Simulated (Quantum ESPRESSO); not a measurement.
# Ti K ELNES/XANES of TiO2 (Anatase, I4_1/amd) from DFT, part 2 of 5

Aim: the near-edge shape at the Ti K edge of TiO2 (Anatase, I4_1/amd), and what the core hole does to it.

Quantum ESPRESSO 7.5; X-ray absorption near-edge structure, plane-wave PAW PBE, one-electron final states by a Lanczos continued fraction.

So far. Step 2 (The field without a hole): The mesh shows a gap of 2.03 eV, so the hole is first treated in a charged cell, without the excited electron. Step 3 (Spectrum without a core hole, Ti atom 1): Main maxima below 30 eV (height): 1.5 eV (0.37), 4.3 eV (0.37), 17.0 eV (3.25), 20.3 eV (2.66), 24.6 eV (2.66), 28.2 eV (2.11) and 29.7 eV (2.23). A K edge sees empty p states.

## (6) The atom with a core hole

Level of this step: all-electron atom with a core hole and its PAW potential, PBE, scalar-relativistic (Quantum ESPRESSO).

The frozen core must hold the hole, so the absorber gets a data set of its own.

Ti.pbe-nx-kjpaw-1sch.ld1.in reads:

```
&input
   title='Ti', zed=22., rel=1, iswitch=3, dft='PBE',
   config='1s1 2s2 2p6 3s2 3p6 4s2 4p0 3d3'
/
&inputp
   file_pseudopw='Ti.pbe-nx-kjpaw-1sch.UPF', author='',
   lpaw=.true.,
   pseudotype=3,
   lloc=-1,
   rcloc=2.55,
   which_augfun='PSQ',
   rmatch_augfun_nc=.true.,
   nlcc=.true.,
   new_core_ps=.true.,
   rcore=1.3,
   tm=.true.,
   zval=5,
   lgipaw_reconstruction=.true., use_paw_as_gipaw=.true.
/
6
4S  1  0  2.00  0.00  2.00  2.75  0.0
4S  1  0  0.00  3.00  2.00  2.75  0.0
4P  2  1  0.00  0.00  2.00  2.75  0.0
4P  2  1  0.00  3.00  2.00  2.75  0.0
3D  3  2  3.00  0.00  1.20  2.30  0.0
3D  3  2  0.00  0.30  1.20  2.30  0.0
```

On the command line:

```console
$ ld1.x < Ti.pbe-nx-kjpaw-1sch.ld1.in > Ti.pbe-nx-kjpaw-1sch.ld1.out
```

Log:

```text
     [... banner and references ...]
PAW data will be used for GIPAW calculation
     --------------------------- All-electron run ----------------------------

     Ti
     scalar relativistic calculation

     atomic number is 22.00
     dft =PBE   lsd =0 sic =0 latt =0  beta=0.20 tr2=1.0E-14
     Exchange-correlation= PBE
                           (   1   4   3   4   0   0   0)
     mesh =1177 r(mesh) = 100.37945 a.u. xmin = -7.00 dx = 0.01250
     1 Ry =  13.60569312 eV, c = 137.03599908

     n l     nl                  e(Ry)          e(Ha)          e(eV)
     1 0     1S 1( 1.00)      -375.7221      -187.8610     -5111.9593
     2 0     2S 1( 2.00)       -43.0556       -21.5278      -585.8009
     2 1     2P 1( 6.00)       -36.9372       -18.4686      -502.5565
[...]
final scf error:  4.8E-15 reached in  35 iterations

     Etot =   -1340.706333 Ry,    -670.353166 Ha,  -18241.238933 eV

     Ekin =    1349.912924 Ry,     674.956462 Ha,   18366.500990 eV
     Encl =   -3266.198053 Ry,   -1633.099027 Ha,  -44438.888392 eV
     Eh   =     647.280309 Ry,     323.640155 Ha,    8806.697254 eV
     Exc  =     -71.701513 Ry,     -35.850757 Ha,    -975.548785 eV

     normalization and overlap integrals

     s(1S/1S) =  1.000000  <r> =   0.0686  <r2> =    0.0063  r(max) =   0.0449
     s(1S/2S) = -0.002299
     s(1S/3S) = -0.000832
     s(1S/4S) = -0.000220
     s(2S/2S) =  1.000000  <r> =   0.3138  <r2> =    0.1163  r(max) =   0.2616
[...]
s(2P/2P) =  1.000000  <r> =   0.2751  <r2> =    0.0931  r(max) =   0.2089
     s(2P/3P) = -0.000379
     s(2P/4P) = -0.000072
     s(3S/3S) =  1.000000  <r> =   0.9632  <r2> =    1.0705  r(max) =   0.8365
[...]
Ekin =    1349.912924 Ry,     674.956462 Ha,   18366.500990 eV
     Encl =   -3266.198053 Ry,   -1633.099027 Ha,  -44438.888392 eV
     Eh   =     647.280309 Ry,     323.640155 Ha,    8806.697254 eV
     Exc  =     -71.701513 Ry,     -35.850757 Ha,    -975.548785 eV

     normalization and overlap integrals

[...]
s(2S/4S) = -0.000123
     s(2P/2P) =  1.000000  <r> =   0.2751  <r2> =    0.0931  r(max) =   0.2089
     s(2P/3P) = -0.000379
     s(2P/4P) = -0.000072
     s(3S/3S) =  1.000000  <r> =   0.9632  <r2> =    1.0705  r(max) =   0.8365
     s(3S/4S) = -0.000069
     s(3P/3P) =  1.000000  <r> =   1.0180  <r2> =    1.2219  r(max) =   0.8470
     s(3P/4P) = -0.000042
     s(4S/4S) =  1.000000  <r> =   3.4031  <r2> =   13.3946  r(max) =   2.8122
     s(4P/4P) =  1.000000  <r> =   4.7044  <r2> =   26.2442  r(max) =   3.6563
     s(3D/3D) =  1.000000  <r> =   1.4284  <r2> =    2.7650  r(max) =   0.8904

     ------------------------ End of All-electron run ------------------------

     ---------------------- Testing the pseudopotential ----------------------

     Ti
     scalar relativistic calculation

     atomic number is 22.00   valence charge is  5.00
     dft = SLA  PW   PBX  PBC   lsd =0 sic =0 latt =0  beta=0.20 tr2=1.0E-14
     mesh =1177 r(mesh) = 100.37945 xmin = -7.00 dx = 0.01250

     n l     nl             e AE (Ry)        e PS (Ry)    De AE-PS (Ry)
[...]
2 1     4P   1( 0.00)       -0.10976       -0.10976       -0.00000
     3 2     3D   1( 3.00)       -0.40190       -0.40190        0.00000

     eps = 1.5E-18  iter =  4

     Etot =   -1340.706333 Ry,    -670.353166 Ha,  -18241.238933 eV
     Etotps =   -78.518307 Ry,     -39.259153 Ha,   -1068.295984 eV

     Ekin =      30.998819 Ry,      15.499410 Ha,     421.760424 eV
     Encl =     -48.839512 Ry,     -24.419756 Ha,    -664.495414 eV
     Ehrt =      11.023898 Ry,       5.511949 Ha,     149.987771 eV
     Ecxc =     -71.701512 Ry,     -35.850756 Ha,    -975.548765 eV
     (Ecc =     -16.712105 Ry,      -8.356053 Ha,    -227.379776 eV)

     ---------------------- End of pseudopotential test ----------------------
```

Elapsed: 0.83 s, on 1 MPI rank of Arm Neoverse V1, shared host; peak memory 0.12 GiB.

Removing the core electron and adding it to the valence shell costs the free atom 4985.5 eV.

## (7) Supercell with FCH, Ti atom 1

The holes are 5.4 Å apart. The excited electron is left out and a uniform background balances the charge.

scf.in reads:

```
&control
   calculation='scf', prefix='x', pseudo_dir='../pp', outdir='tmp', tprnfor=.true.
/
&system
   ibrav=0, nat=12, ntyp=3, nbnd=36
   ecutwfc=47, ecutrho=360
   occupations='fixed'
   tot_charge=1
/
&electrons
   conv_thr=1.2e-07, electron_maxstep=120
   mixing_beta=0.5
/
ATOMIC_SPECIES
Ti0 1.0 Ti.pbe-nx-kjpaw-1sch.UPF
Ti 1.0 Ti.pbe-nx-kjpaw.UPF
O 1.0 O.pbe-n-kjpaw.UPF
CELL_PARAMETERS angstrom
  3.78420000 -3.78420000 0.00000000
  3.78420000 3.78420000 0.00000000
  -1.89210000 1.89210000 4.75730000
ATOMIC_POSITIONS crystal
Ti0  0.00000000 0.25000000 0.50000000
Ti   0.50000000 0.75000000 0.50000000
Ti   0.00000000 0.00000000 0.00000000
Ti   0.50000000 0.50000000 0.00000000
O    0.79190000 0.00000000 0.58380000
O    0.29190000 0.50000000 0.58380000
O    0.79190000 0.25000000 0.08380000
O    0.29190000 0.75000000 0.08380000
O    0.20810000 0.25000000 0.91620000
O    0.70810000 0.75000000 0.91620000
O    0.20810000 0.00000000 0.41620000
O    0.70810000 0.50000000 0.41620000
K_POINTS automatic
4 4 4 0 0 0
```

On the command line:

```console
$ OMP_NUM_THREADS=1 mpirun --oversubscribe --bind-to none -np 8 pw.x -nk 8 -in scf.in > scf.out
```

Log:

```text
     [... banner and references ...]
[banner, memory and clock lines left out]
using ibrav=0 with symmetry is DISCOURAGED, use correct ibrav instead

     G-vector sticks info

     bravais-lattice index     =            0
     lattice parameter (alat)  =      10.1132  a.u.
     unit-cell volume          =     919.4652 (a.u.)^3
     number of atoms/cell      =           12
     number of atomic types    =            3
     number of electrons       =        64.00
     number of Kohn-Sham states=           36
     kinetic-energy cutoff     =      47.0000  Ry
     charge density cutoff     =     360.0000  Ry
     scf convergence threshold =      1.2E-07
     mixing beta               =       0.5000
     number of iterations used =            8  plain     mixing
     Exchange-correlation= SLA  PW   PBX  PBC
                           (   1   4   3   4   0   0   0)

     celldm(1)=  10.113185  celldm(2)=   0.000000  celldm(3)=   0.000000
     celldm(4)=   0.000000  celldm(5)=   0.000000  celldm(6)=   0.000000

     crystal axes: (cart. coord. in units of alat)
               a(1) = (   0.707107  -0.707107   0.000000 )
               a(2) = (   0.707107   0.707107   0.000000 )
               a(3) = (  -0.353553   0.353553   0.888938 )

     reciprocal axes: (cart. coord. in units 2 pi/alat)
               b(1) = (  0.707107 -0.707107  0.562469 )
               b(2) = (  0.707107  0.707107 -0.000000 )
               b(3) = ( -0.000000  0.000000  1.124938 )

     PseudoPot. #1 for Ti:     Pseudo is Projector augmented-wave + core cor, Zval =  5.0

     PseudoPot. #2 for Ti:     Pseudo is Projector augmented-wave + core cor, Zval =  4.0

     ../pp/O.pbe-n-kjpaw.UPF
[...]
Davidson diagonalization with overlap
     ethr =  2.34E-10,  avg # of iterations =  9.3

     total energy              =    -676.93924362 Ry
     estimated scf accuracy    <       0.00000022 Ry

     iteration # 21     ecut=    47.00 Ry     beta= 0.50
     Davidson diagonalization with overlap
     ethr =  2.34E-10,  avg # of iterations =  2.3

     End of self-consistent calculation

          k = 0.0000 0.0000 0.0000 (  5015 PWs)   bands (ev):

   -13.2451 -12.2422 -12.2116 -12.0955 -11.8163 -11.8120 -11.7979 -11.4680
    -0.0604  -0.0560   0.0827   0.2624   0.3693   0.5172   0.5503   0.5999
     0.8389   0.9993   1.6608   1.8368   2.2551   2.4082   2.4457   2.4704
     2.4861   3.6176   3.6266   3.6967   4.0467   4.0805   4.4070   4.5354
     5.3838   6.0531   6.3695   7.0441

     [... bands of 20 further k-points ...]

     highest occupied, lowest unoccupied level (ev):     4.5591    5.3838

!    total energy              =    -676.93924356 Ry
     total all-electron energy =     -7669.999428 Ry
     estimated scf accuracy    <       0.00000008 Ry

     The total energy is the sum of the following terms:
     one-electron contribution =     -78.31466892 Ry
     hartree contribution      =      83.57721411 Ry
     xc contribution           =    -142.81246213 Ry
     ewald contribution        =    -221.76735382 Ry
     one-center paw contrib.   =    -317.62197281 Ry

     convergence has been achieved in  21 iterations

     Forces acting on atoms (cartesian axes, Ry/au):

     atom    1 type  1   force =     0.00000000    0.00000000    0.00000000
     atom    2 type  2   force =     0.00000000    0.00000000    0.00000000
     atom    3 type  2   force =    -0.02261600   -0.02261600    0.00000000
[...]
atom   11 type  3   force =     0.00109499    0.06582336    0.02518347
     atom   12 type  3   force =    -0.00109499   -0.06582336    0.02518347

     Total force =     0.161973     Total SCF correction =     0.000251

     XML data file, charge density, pseudopotentials, collected wavefunctions
```

Run time: 56 s. Hardware: 8 MPI ranks; peak memory 0.17 GiB.

Energy with the hole: -104355.659 eV, cores included.

[end of part 2 of 5]

[Banner, clock and machine lines of the logs are left out without a mark of their own.]

[Logs are printed without paths, hosts, clocks, repeated set-up lines and the standing remarks that a program may print on its own settings, such as how far it seeks lower states.]

[Hosts, paths, dates, database ids (printed as entryN), source tags and the programs' standing remarks are cut or masked in the printed files.]

[Lists of maxima count a maximum above −3 eV only where it reaches 4 % of the highest in the window and stands out from its surroundings by 2 % of it (1.5 % where it reaches 55 %); shoulders and weaker maxima are passed over, and of the rest the first, up to two pre-edge ones and the few strongest are named.]
